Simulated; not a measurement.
# Is YSiSn in the AlB2 type a stable metal?

Question: is the lattice of YSiSn in the AlB2 type stable, and if so, what are its coupling constant and resistivity?

Method: DFT PBE, scalar-relativistic, plane waves, PAW; PAW set soft_1.

The structure was built from a prototype and need not be the compound's stable phase.

## (1) Set-up

Symmetry: P-6m2, No. 187, hexagonal system. Conventional cell: a = 4.449 Å, b = 4.449 Å, c = 4.671 Å, α = 90.00°, β = 90.00°, γ = 120.00°. Nearest to Y lie 6 Si at 3.47 Å and 6 Sn at 3.47 Å. Nearest to Si lie 3 Sn at 2.57 Å and 6 Y at 3.47 Å. Sn has 3 Si at 2.57 Å and 6 Y at 3.47 Å nearest. Farther neighbours are not listed.

## (2) Relaxation

Lattice constant and positions set the bands and the force constants, so the cell is relaxed first.

input.yaml reads:

```yaml
crystal:
  lattice:
    - [4.44904, 0.0, 0.0]
    - [-2.22452, 3.85298, 0.0]
    - [0.0, 0.0, 4.6715]
  atoms:
    - { symbol: "Y", position: [0.0, 0.0, 0.0] }
    - { symbol: Si, position: [0.33333333, 0.66666667, 0.5] }
    - { symbol: Sn, position: [0.66666667, 0.33333333, 0.5] }
kpoints:
  mp_grid: { grid: [9, 9, 6] }
hamiltonian:
  xc: pbe
  pseudopotentials: { kind: paw, paw: { folder: soft_1 } }
scf:
  occupations: { method: gaussian, width: 0.1 }
output:
  forces: true
  stress: true
  eigenvalues: true
relax:
  adjacent_minimum: "off"
  f_tol: 0.005
  max_steps: 80
  cell: { stress_tol: 0.05 }
```

Started as:

```
dft run input.yaml --threads 4 --pin off --max-ram 12288MiB --backend cpu --events-out ev --progress --plain --runs-dir out
```

Numbers of over 12 decimals in the logs are rounded to 6 here.

Output:

```text
Engine: dft, aarch64-unknown-linux-gnu
Pseudopotentials: kind: paw
Pseudopotential: Y, paw, valence charge 11, recommended cutoff 420 eV (normal), soft_1/Y.paw
Pseudopotential: Si, paw, valence charge 4, recommended cutoff 420 eV (normal), soft_1/Si.paw
Pseudopotential: Sn, paw, valence charge 14, recommended cutoff 420 eV (normal), soft_1/Sn.paw
Functional definition: PBE
  parameter kappa = 0.804
  parameter beta = 0.066725
  exchange = pbe_x(kappa = kappa, mu = beta*pi^2/3)
  correlation = pbe_c(beta = beta)
Crystal: 3 atoms, lattice volume = 80.079 Å³
Basis set: ecut = 420 eV, 1545 PW (Γ), exchange–correlation on 60×60×64 points (8 copies of the dense FFT grid, shifted against one another)
Bands: 19, of which v1, the nominal top of the filled ones, is band 15 counted from 1 (14 counted from 0)
Symmetry: 12 space group operations
Space group: P-6m2 (ITA 187), of the structure as read, at distance tolerance 4.3e-5 Å
k-points: 48 of 486 (time reversal used)
Non-local potential: Y, projectors of the file, l = 0: 3, l = 1: 2, l = 2: 2, l = 3: 1
Non-local potential: Si, projectors of the file, l = 0: 2, l = 1: 2, l = 2: 1
Non-local potential: Sn, projectors of the file, l = 0: 2, l = 1: 2, l = 2: 2, l = 3: 1
PAW form: soft (Blöchl's): semilocal exchange-correlation on the pseudo side does not see the compensation charge
PAW one-centre angular grid: Y, 590 points (default); XC on 64 Gauss nodes
PAW one-centre angular grid: Si, 110 points (default); XC on 64 Gauss nodes
PAW one-centre angular grid: Sn, 590 points (default); XC on 64 Gauss nodes
Initial density: superposition of atomic densities (chi_scale 0.1, normalization cell, long waves kept (reshape's long-wave potential 0.00 eV rms))
Initial wavefunctions: pseudopotential atomic-orbital guess
Functional: x = pbe(κ = 0.804, μ = 0.219515), c = pbe(β = 0.066725)
SCF iter   1: F=—  HF=-10509.417796 eV  |F-HF|=—  |Δ(HF+E_count)|=         —  Δρ=2.55e-2  dr2=8.35e-1  ethr=3.10e-3  ⟨swp⟩=6.0  Hψ=4856  notcnv=0
preconditioner: auto → Kerker (q_TF=auto, 2.303 Å⁻¹)  [metal: Δε(μ)=0.086 eV  Ē_g=5.936 eV  σ=0.100 eV  W_gap=0.40  n_scr=20 (ndim 8)  ℏωp=13.8 eV  f_vac=0.000  D(μ)=2.10/eV (n_scr^D=20)]
SCF iter   2: F=—  HF=-10509.191256 eV  |F-HF|=—  |Δ(HF+E_count)|=   2.27e-1  Δρ=1.40e-2  dr2=2.25e-1  ethr=2.88e-3  ⟨swp⟩=3.0  Hψ=1886  notcnv=0  defer=6
SCF iter   3: F=—  HF=-10509.132808 eV  |F-HF|=—  |Δ(HF+E_count)|=   5.84e-2  Δρ=3.60e-3  dr2=1.30e-2  ethr=7.76e-4  ⟨swp⟩=2.2  Hψ=1374  notcnv=0  defer=10
SCF iter   4: F=—  HF=-10509.130585 eV  |F-HF|=—  |Δ(HF+E_count)|=   2.22e-3  Δρ=6.14e-4  dr2=4.71e-4  ethr=4.50e-5  ⟨swp⟩=2.1  Hψ=1411  notcnv=0  defer=10
SCF iter   5: F=—  HF=-10509.130587 eV  |F-HF|=—  |Δ(HF+E_count)|=   1.50e-6  Δρ=1.36e-4  dr2=2.02e-5  ethr=1.63e-6  ⟨swp⟩=2.0  Hψ=1160  notcnv=0  defer=10
SCF iter   6: F=—  HF=-10509.130567 eV  |F-HF|=—  |Δ(HF+E_count)|=   2.02e-5  Δρ=2.67e-5  dr2=8.54e-7  ethr=6.96e-8  ⟨swp⟩=2.1  Hψ=1161  notcnv=0  defer=10
SCF iter   7: F=—  HF=-10509.130567 eV  |F-HF|=—  |Δ(HF+E_count)|=   1.09e-8  Δρ=8.29e-6  dr2=1.17e-7  ethr=3.45e-10  ⟨swp⟩=8.0  Hψ=4737  notcnv=0
SCF iter   8: F=-10509.130567 eV  HF=-10509.130567 eV  |F-HF|=1.36e-9  |Δ(HF+E_count)|=   1.02e-8  Δρ=2.51e-6  dr2=8.07e-9  ethr=3.45e-10  ⟨swp⟩=4.6  Hψ=2822  notcnv=0
SCF 1 converged in 8 iterations: F = -10509.130567 eV  dr2 = 8.07e-9
  greatest PAW one-centre occupation: 0.992 electrons in one spin orbital (limit 2), on the Y atom at site 0 (counted from 0), in its partial waves of l = 0
relax step   1: F+E_penalty+E_count = -10509.13056650 eV  Δ(F+E_penalty+E_count) = +0.000e0 eV  max|allowed force component| = 2.359e-16 eV/Å  Δτ_max = 0.0000 Å  P = -2.714 GPa  Ω = 80.079 Å³  (8 SCF iters, dr2 threshold 1.00e-7 eV, accepted)
Crystal: 3 atoms, lattice volume = 77.252 Å³
Basis set: ecut = 420 eV, 1509 PW (Γ), exchange–correlation on 60×60×64 points (8 copies of the dense FFT grid, shifted against one another)
Initial density: handed on by an earlier stage of this run
Initial wavefunctions: those handed on with the density
iter 1 solved again at ethr=3.24e-5 eV; its pass at ethr=3.10e-3 eV (dr2=9.38e-3 eV) is discarded
SCF iter   1: F=—  HF=-10509.373115 eV  |F-HF|=—  |Δ(HF+E_count)|=         —  Δρ=2.40e-3  dr2=9.62e-3  ethr=3.24e-5  ⟨swp⟩=1.9  Hψ=6194  notcnv=0
preconditioner: auto → Kerker (q_TF=auto, 2.317 Å⁻¹)  [metal: Δε(μ)=0.019 eV  Ē_g=6.156 eV  σ=0.100 eV  W_gap=0.11  n_scr=20 (ndim 8)  ℏωp=14.0 eV  f_vac=0.000  D(μ)=2.27/eV (n_scr^D=20)]
SCF iter   2: F=—  HF=-10509.371304 eV  |F-HF|=—  |Δ(HF+E_count)|=   1.81e-3  Δρ=1.48e-3  dr2=3.78e-3  ethr=3.24e-5  ⟨swp⟩=1.3  Hψ=926  notcnv=0
SCF iter   3: F=—  HF=-10509.370058 eV  |F-HF|=—  |Δ(HF+E_count)|=   1.25e-3  Δρ=2.55e-4  dr2=1.42e-4  ethr=1.30e-5  ⟨swp⟩=2.0  Hψ=1130  notcnv=0
SCF iter   4: F=—  HF=-10509.370040 eV  |F-HF|=—  |Δ(HF+E_count)|=   1.81e-5  Δρ=1.02e-4  dr2=1.45e-5  ethr=4.91e-7  ⟨swp⟩=2.5  Hψ=1477  notcnv=0
SCF iter   5: F=—  HF=-10509.370037 eV  |F-HF|=—  |Δ(HF+E_count)|=   2.27e-6  Δρ=2.97e-5  dr2=1.13e-6  ethr=5.01e-8  ⟨swp⟩=2.5  Hψ=1452  notcnv=0
SCF iter   6: F=-10509.370037 eV  HF=-10509.370037 eV  |F-HF|=3.82e-9  |Δ(HF+E_count)|=   5.13e-8  Δρ=6.18e-6  dr2=3.19e-8  ethr=1.03e-9  ⟨swp⟩=6.9  Hψ=4475  notcnv=0
SCF 2 converged in 6 iterations: F = -10509.370037 eV  dr2 = 3.19e-8
relax step   2: F+E_penalty+E_count = -10509.37003719 eV  Δ(F+E_penalty+E_count) = -2.395e-1 eV  max|allowed force component| = 1.542e-18 eV/Å  Δτ_max = 0.0000 Å  P = -1.803 GPa  Ω = 77.252 Å³  energy of the carried Pulay correction = +1.046e-4 eV  (6 SCF iters, dr2 threshold 3.00e-7 eV, accepted)
Crystal: 3 atoms, lattice volume = 74.712 Å³
Basis set: ecut = 420 eV, 1461 PW (Γ), exchange–correlation on 60×60×64 points (8 copies of the dense FFT grid, shifted against one another)
iter 1 solved again at ethr=5.17e-5 eV; its pass at ethr=3.10e-3 eV (dr2=1.50e-2 eV) is discarded
SCF iter   1: F=—  HF=-10509.552305 eV  |F-HF|=—  |Δ(HF+E_count)|=         —  Δρ=3.01e-3  dr2=1.52e-2  ethr=5.17e-5  ⟨swp⟩=1.3  Hψ=5936  notcnv=0
preconditioner: auto → Kerker (q_TF=auto, 2.330 Å⁻¹)  [metal: Δε(μ)=0.053 eV  Ē_g=6.249 eV  σ=0.100 eV  W_gap=0.29  n_scr=20 (ndim 8)  ℏωp=14.2 eV  f_vac=0.000  D(μ)=1.89/eV (n_scr^D=8)]
SCF iter   2: F=—  HF=-10509.549413 eV  |F-HF|=—  |Δ(HF+E_count)|=   2.89e-3  Δρ=1.77e-3  dr2=5.16e-3  ethr=5.17e-5  ⟨swp⟩=1.6  Hψ=948  notcnv=0
SCF iter   3: F=—  HF=-10509.547883 eV  |F-HF|=—  |Δ(HF+E_count)|=   1.53e-3  Δρ=2.71e-4  dr2=1.31e-4  ethr=1.78e-5  ⟨swp⟩=2.0  Hψ=1127  notcnv=0
SCF iter   4: F=—  HF=-10509.547871 eV  |F-HF|=—  |Δ(HF+E_count)|=   1.18e-5  Δρ=8.83e-5  dr2=1.11e-5  ethr=4.52e-7  ⟨swp⟩=2.4  Hψ=1452  notcnv=0
SCF iter   5: F=—  HF=-10509.547869 eV  |F-HF|=—  |Δ(HF+E_count)|=   2.59e-6  Δρ=3.21e-5  dr2=1.50e-6  ethr=3.83e-8  ⟨swp⟩=2.2  Hψ=1416  notcnv=0
SCF iter   6: F=-10509.547868 eV  HF=-10509.547868 eV  |F-HF|=5.54e-9  |Δ(HF+E_count)|=   1.98e-7  Δρ=7.20e-6  dr2=5.00e-8  ethr=1.03e-9  ⟨swp⟩=7.0  Hψ=4516  notcnv=0
SCF 3 converged in 6 iterations: F = -10509.547868 eV  dr2 = 5.00e-8
relax step   3: F+E_penalty+E_count = -10509.54786839 eV  Δ(F+E_penalty+E_count) = -1.778e-1 eV  max|allowed force component| = 4.325e-16 eV/Å  Δτ_max = 0.0000 Å  P = -1.118 GPa  Ω = 74.712 Å³  energy of the carried Pulay correction = +2.015e-4 eV  (6 SCF iters, dr2 threshold 3.00e-7 eV, accepted)
[...]
relax step   4: F+E_penalty+E_count = -10509.63340465 eV  Δ(F+E_penalty+E_count) = -8.554e-2 eV  max|allowed force component| = 8.018e-16 eV/Å  Δτ_max = 0.0000 Å  P = +0.438 GPa  Ω = 71.795 Å³  energy of the carried Pulay correction = +3.177e-4 eV  (6 SCF iters, dr2 threshold 3.00e-7 eV, accepted)
[...]
relax step   5: F+E_penalty+E_count = -10509.64063073 eV  Δ(F+E_penalty+E_count) = -7.226e-3 eV  max|allowed force component| = 6.895e-16 eV/Å  Δτ_max = 0.0000 Å  P = -0.223 GPa  Ω = 71.953 Å³  energy of the carried Pulay correction = +3.093e-4 eV  (5 SCF iters, dr2 threshold 3.00e-7 eV, accepted)
[...]
relax step   6: F+E_penalty+E_count = -10509.64272527 eV  Δ(F+E_penalty+E_count) = -2.095e-3 eV  max|allowed force component| = 1.235e-16 eV/Å  Δτ_max = 0.0000 Å  P = -0.036 GPa  Ω = 71.916 Å³  energy of the carried Pulay correction = +3.115e-4 eV  (4 SCF iters, dr2 threshold 3.00e-7 eV, accepted)
[...]
relax step   7: F+E_penalty+E_count = -10509.64275094 eV  Δ(F+E_penalty+E_count) = -2.567e-5 eV  max|allowed force component| = 2.711e-16 eV/Å  Δτ_max = 0.0000 Å  P = -0.007 GPa  Ω = 71.866 Å³  energy of the carried Pulay correction = +3.135e-4 eV  (4 SCF iters, dr2 threshold 2.56e-8 eV, accepted)
Basis set: ecut = 420 eV, 1411 PW (Γ), exchange–correlation on 64×64×54 points (8 copies of the dense FFT grid, shifted against one another)
Initial wavefunctions: pseudopotential atomic-orbital guess (no wavefunctions were taken with the density)
iter 1 solved again at ethr=7.90e-8 eV; its pass at ethr=3.10e-3 eV (dr2=2.29e-5 eV) is discarded
SCF iter   1: F=—  HF=-10509.642571 eV  |F-HF|=—  |Δ(HF+E_count)|=         —  Δρ=5.61e-5  dr2=2.32e-7  ethr=7.90e-8  ⟨swp⟩=3.9  Hψ=7757  notcnv=0
preconditioner: auto → Kerker (q_TF=auto, 2.345 Å⁻¹)  [metal: Δε(μ)=0.024 eV  Ē_g=6.359 eV  σ=0.100 eV  W_gap=0.14  n_scr=20 (ndim 8)  ℏωp=14.5 eV  f_vac=0.000  D(μ)=1.27/eV (n_scr^D=8)]
SCF iter   2: F=—  HF=-10509.642588 eV  |F-HF|=—  |Δ(HF+E_count)|=   1.68e-5  Δρ=2.92e-5  dr2=6.31e-8  ethr=8.01e-10  ⟨swp⟩=2.0  Hψ=1356  notcnv=0
SCF iter   3: F=—  HF=-10509.642589 eV  |F-HF|=—  |Δ(HF+E_count)|=   8.20e-7  Δρ=1.86e-6  dr2=6.91e-10  ethr=2.17e-10  ⟨swp⟩=2.0  Hψ=1495  notcnv=0
SCF iter   4: F=—  HF=-10509.642589 eV  |F-HF|=—  |Δ(HF+E_count)|=   1.52e-9  Δρ=4.28e-7  dr2=1.23e-10  ethr=2.38e-12  ⟨swp⟩=2.0  Hψ=1470  notcnv=0
SCF iter   5: F=-10509.642589 eV  HF=-10509.642589 eV  |F-HF|=1.82e-12  |Δ(HF+E_count)|=  4.00e-11  Δρ=7.37e-8  dr2=7.94e-12  ethr=1.00e-12  ⟨swp⟩=6.4  Hψ=4260  notcnv=0
SCF 8 converged in 5 iterations: F = -10509.642589 eV  dr2 = 7.94e-12
relax step   8: F+E_penalty+E_count = -10509.64258904 eV  Δ(F+E_penalty+E_count) = +1.619e-4 eV  max|allowed force component| = 2.706e-16 eV/Å  Δτ_max = 0.0000 Å  P = -0.008 GPa  Ω = 71.866 Å³  stress off target by 9.89e-3 GPa  SCF on the basis re-selected at this cell (its energy is not comparable with the rows above)  (5 SCF iters)
basis re-selected at this cell: Δ(F+E_penalty+E_count) = +1.619e-4 eV, ΔP = -0.001 GPa vs the last step (what re-selecting the basis moved, of the pressure what is left beyond the Pulay correction that the steps carried, after the strain that the cell walked since its last selection, with what the two solves' SCF thresholds leave and, on support functions, any second-order correction that the steps lacked; it is no measure of the basis error at this ecutwfc). The dense FFT grid was sized anew with the basis: this SCF ran on 32×32×27 points, the steps before it on 30×30×32, so part of this shift can come from that change (see relax.cell in the input reference). [rest of the remark cut]
SCF converged after 5 iterations
Free energy (F): -10509.642589 eV
Harris-Foulkes:  -10509.642589 eV  (|F-HF|=1.82e-12)
Internal energy: -10509.636234 eV  (E = F + TS)
E sigma→0 (E₀):  -10509.639411 eV
Entropy (-TS):   -0.006355 eV (-2.118 meV/atom)
Fermi energy:    10.808605 eV
--- Per-component energies (eV) ---
  E_band       = -175.195261
  E_kinetic    = 523.947684
  E_local      = -1722.964830  (includes V_loc(G=0)·N_el)
  E_nonlocal   = 194.085809
  E_hartree    = 763.762452
  E_xc         = -361.685187
  E_vxc        = -334.554906  (∫ρ·V_xc dr)
  E_paw        = -7696.488819  (= ΣΔE_a)
  E_vpaw       = -363.234234  (= ΣTr[D̂ρ^β])
  E_aug_tail   = 0.000349  (compensation charges beyond the density's cutoff)
  E_ewald      = -2210.293693
  E_smearing   = -0.006355  (= −TS)
  E_closure    = -0.000000  (closes the sum)
  Σ components = -10509.642589   (vs F -10509.642589, Δ=0.00e0)
--- Forces (eV/Å), atoms counted from 1 ---
  atom   1  Y      0.00000000     0.00000000    -0.00000000
  atom   2  Si     0.00000000     0.00000000    -0.00000000
  atom   3  Sn    -0.00000000    -0.00000000     0.00000000
  max |Σ_I F_I| component: 7.63e-17 eV/Å
--- Stress (GPa, compression-positive) ---
       -0.007716       0.000000      -0.000000
        0.000000      -0.007716      -0.000000
       -0.000000      -0.000000      -0.009894
  P = ⅓ Tr σ = -0.0084 GPa (-0.084 kbar)
--- Band table (eV; the first three rows and the last of 48) ---
  k-point 0: bands = [... 11 lower, 7.7423, 7.9965, 10.0066, 10.1753, 11.7713, 11.7713, 13.0489, 13.0489]
  k-point 1: bands = [... 11 lower, 7.9578, 8.0522, 8.3099, 10.9197, 10.9197, 11.3666, 13.6669, 13.6669]
  k-point 2: bands = [... 11 lower, 8.5277, 8.5277, 8.7265, 10.1027, 10.1027, 12.2311, 12.2311, 12.8065]
  k-point 47: bands = [... 11 lower, 6.7415, 7.9414, 8.0959, 11.7391, 12.2562, 12.2954, 13.9360, 13.9854]
--- Relaxed structure (7 steps of the walk, 7 accepted, 1 SCFs on fresh bases) ---
  F+E_penalty+E_count = -10509.64258904 eV   max|allowed force component| = 2.706e-16 eV/Å   (the final SCF, on the basis selected at the relaxed cell)
  cell:  # Å, volume = 71.8663 Å³
    - [4.602718, 0, 0]
    - [-2.301359, 3.986071, -9.050543006919914e-18]
    - [0, -1.0973221385938243e-17, 3.917109]
  atoms:
    - { symbol: Y, position: [0, 0, 0] }
    - { symbol: Si, position: [0.333333, 0.666667, 0.5] }
    - { symbol: Sn, position: [0.666667, 0.333333, 0.5] }
```

The job ended after 29 s (4 threads of Arm Neoverse N1, shared host; peak memory 0.46 GiB; 1.8 min of CPU time).

Step by step:

| step | energy less that of the first step (eV) | largest force component (eV/Å) | pressure (GPa) | volume (Å³) |
| --- | --- | --- | --- | --- |
| 1 | 0.0000 | 0.0000 | -2.71 | 80.08 |
| 2 | -0.2395 | 0.0000 | -1.80 | 77.25 |
| 3 | -0.4173 | 0.0000 | -1.12 | 74.71 |
| 4 | -0.5028 | 0.0000 | 0.44 | 71.80 |
| 5 | -0.5101 | 0.0000 | -0.22 | 71.95 |
| 6 | -0.5122 | 0.0000 | -0.04 | 71.92 |
| 7 | -0.5122 | 0.0000 | -0.01 | 71.87 |
| 8* | -0.5120 | 0.0000 | -0.01 | 71.87 |

Relaxation steps marked * repeat the geometry before them on a plane-wave basis chosen anew for their cell, so energy and pressure can jump there.

The run keeps the 12 symmetry operations that it works with, so distortions that break them were not tested.

```csv
cell as run,before,after,change
a (Å),4.449,4.603,+3.5 %
b (Å),4.449,4.603,+3.5 %
c (Å),4.671,3.917,-16.1 %
volume (Å³/atom),26.69,23.96,-10.3 %
```

Final coordinates:

```cif
data_structure
_symmetry_space_group_name_H-M 'P 1'
_symmetry_Int_Tables_number 1
_cell_length_a 4.6027
_cell_length_b 4.6027
_cell_length_c 3.9171
_cell_angle_alpha 90.000
_cell_angle_beta 90.000
_cell_angle_gamma 120.000
_cell_volume 71.87
loop_
_atom_site_label
_atom_site_type_symbol
_atom_site_fract_x
_atom_site_fract_y
_atom_site_fract_z
_atom_site_occupancy
Y1 Y 0.00000 0.00000 0.00000 1
Si2 Si 0.33333 0.66667 0.50000 1
Sn3 Sn 0.66667 0.33333 0.50000 1
```

This step gave:

```yaml
pressure: -0.008442 GPa
volume_per_atom: 23.96 Å³/atom
metallic_on_mesh: yes
gap_on_the_k_mesh: 0 eV
```

The largest force is now zero by symmetry and the largest stress component 0.0099 GPa.

## (3) Relaxation

The cell moved far, so the relaxation is started again from the new cell to confirm it.

input.yaml, the sections that differ from step 2:

```yaml
crystal:
  lattice:
    - [4.602717774, 0.0, 0.0]
    - [-2.301358887, 3.9860705187, 0.0]
    - [0.0, 0.0, 3.9171090694]
  atoms:
    - { symbol: "Y", position: [0.0, 0.0, 0.0] }
    - { symbol: Si, position: [0.3333333333, 0.6666666667, 0.5] }
    - { symbol: Sn, position: [0.6666666667, 0.3333333333, 0.5] }
kpoints:
  mp_grid: { grid: [9, 9, 8] }
# hamiltonian, scf, output, relax: as in step 2
```

Output:

```text
[the first part of the log is left out]
  E_vxc        = -334.556397  (∫ρ·V_xc dr)
  E_paw        = -7696.522052  (= ΣΔE_a)
  E_vpaw       = -363.282617  (= ΣTr[D̂ρ^β])
  E_aug_tail   = 0.000349  (compensation charges beyond the density's cutoff)
  E_ewald      = -2210.289991
  E_smearing   = -0.006703  (= −TS)
  E_closure    = 0.000000  (closes the sum)
  Σ components = -10509.661902   (vs F -10509.661902, Δ=0.00e0)
[...]
--- Stress (GPa, compression-positive) ---
       -0.001668       0.000000       0.000000
       -0.000000      -0.001668       0.000000
        0.000000       0.000000       0.002557
  P = ⅓ Tr σ = -0.0003 GPa (-0.003 kbar)
--- Band table (eV; the first three rows and the last of 60) ---
[...]
--- Relaxed structure (3 steps of the walk, 3 accepted, 1 SCFs on fresh bases) ---
[...]
cell:  # Å, volume = 71.8449 Å³
    - [4.593434, -5.153411061134153e-19, -1.4737241442473652e-19]
    - [-2.296717, 3.978031, 0]
    - [-1.25420208118323e-19, 0, 3.931788]
  atoms:
    - { symbol: Y, position: [0, 0, 0] }
    - { symbol: Si, position: [0.333333, 0.666667, 0.500000] }
    - { symbol: Sn, position: [0.666667, 0.333333, 0.500000] }
```

It took 16 s on 4 threads; peak memory 0.46 GiB.

The steps of the relaxation:

```
step  energy less that of the first step (eV)  largest force component (eV/Å)  pressure (GPa)  volume (Å³)
   1                                   0.0000                          0.0000           -0.10        71.87
   2                                  -0.0004                          0.0000            0.02        71.85
   3                                  -0.0005                          0.0000            0.00        71.84
   4                                  -0.0005                          0.0000            0.00        71.84
```

The log counts 1 steps on a newly chosen plane-wave basis, not all of them marked here; energy and pressure can jump at such steps.

| conventional cell, symmetrised | before | after | change |
| --- | --- | --- | --- |
| a (Å) | 4.603 | 4.593 | -0.2 % |
| b (Å) | 4.603 | 4.593 | -0.2 % |
| c (Å) | 3.917 | 3.932 | +0.4 % |
| volume (Å³/atom) | 23.96 | 23.95 | -0.0 % |

Final coordinates:

```xyz
3
Lattice="4.5934 0.0000 0.0000 -2.2967 3.9780 0.0000 0.0000 0.0000 3.9318" Properties=species:S:1:pos:R:3 pbc="T T T"
Y     0.0000    0.0000    0.0000
Si    0.0000    2.6520    1.9659
Sn    2.2967    1.3260    1.9659
```

This step gave:

| Property | Result |
| --- | --- |
| pressure | -2.60e-4 GPa |
| volume per atom | 23.95 Å³/atom |

The largest force is now zero by symmetry and the largest stress component 0.0026 GPa.

[end of part 1 of 3]

[Logs are printed without paths, hosts, clocks, repeated set-up lines and the standing remarks that a program may print on its own settings, such as how far it seeks lower states.]

[Hosts, paths, dates, database ids (printed as entryN), source tags and the programs' standing remarks are cut or masked in the printed files.]
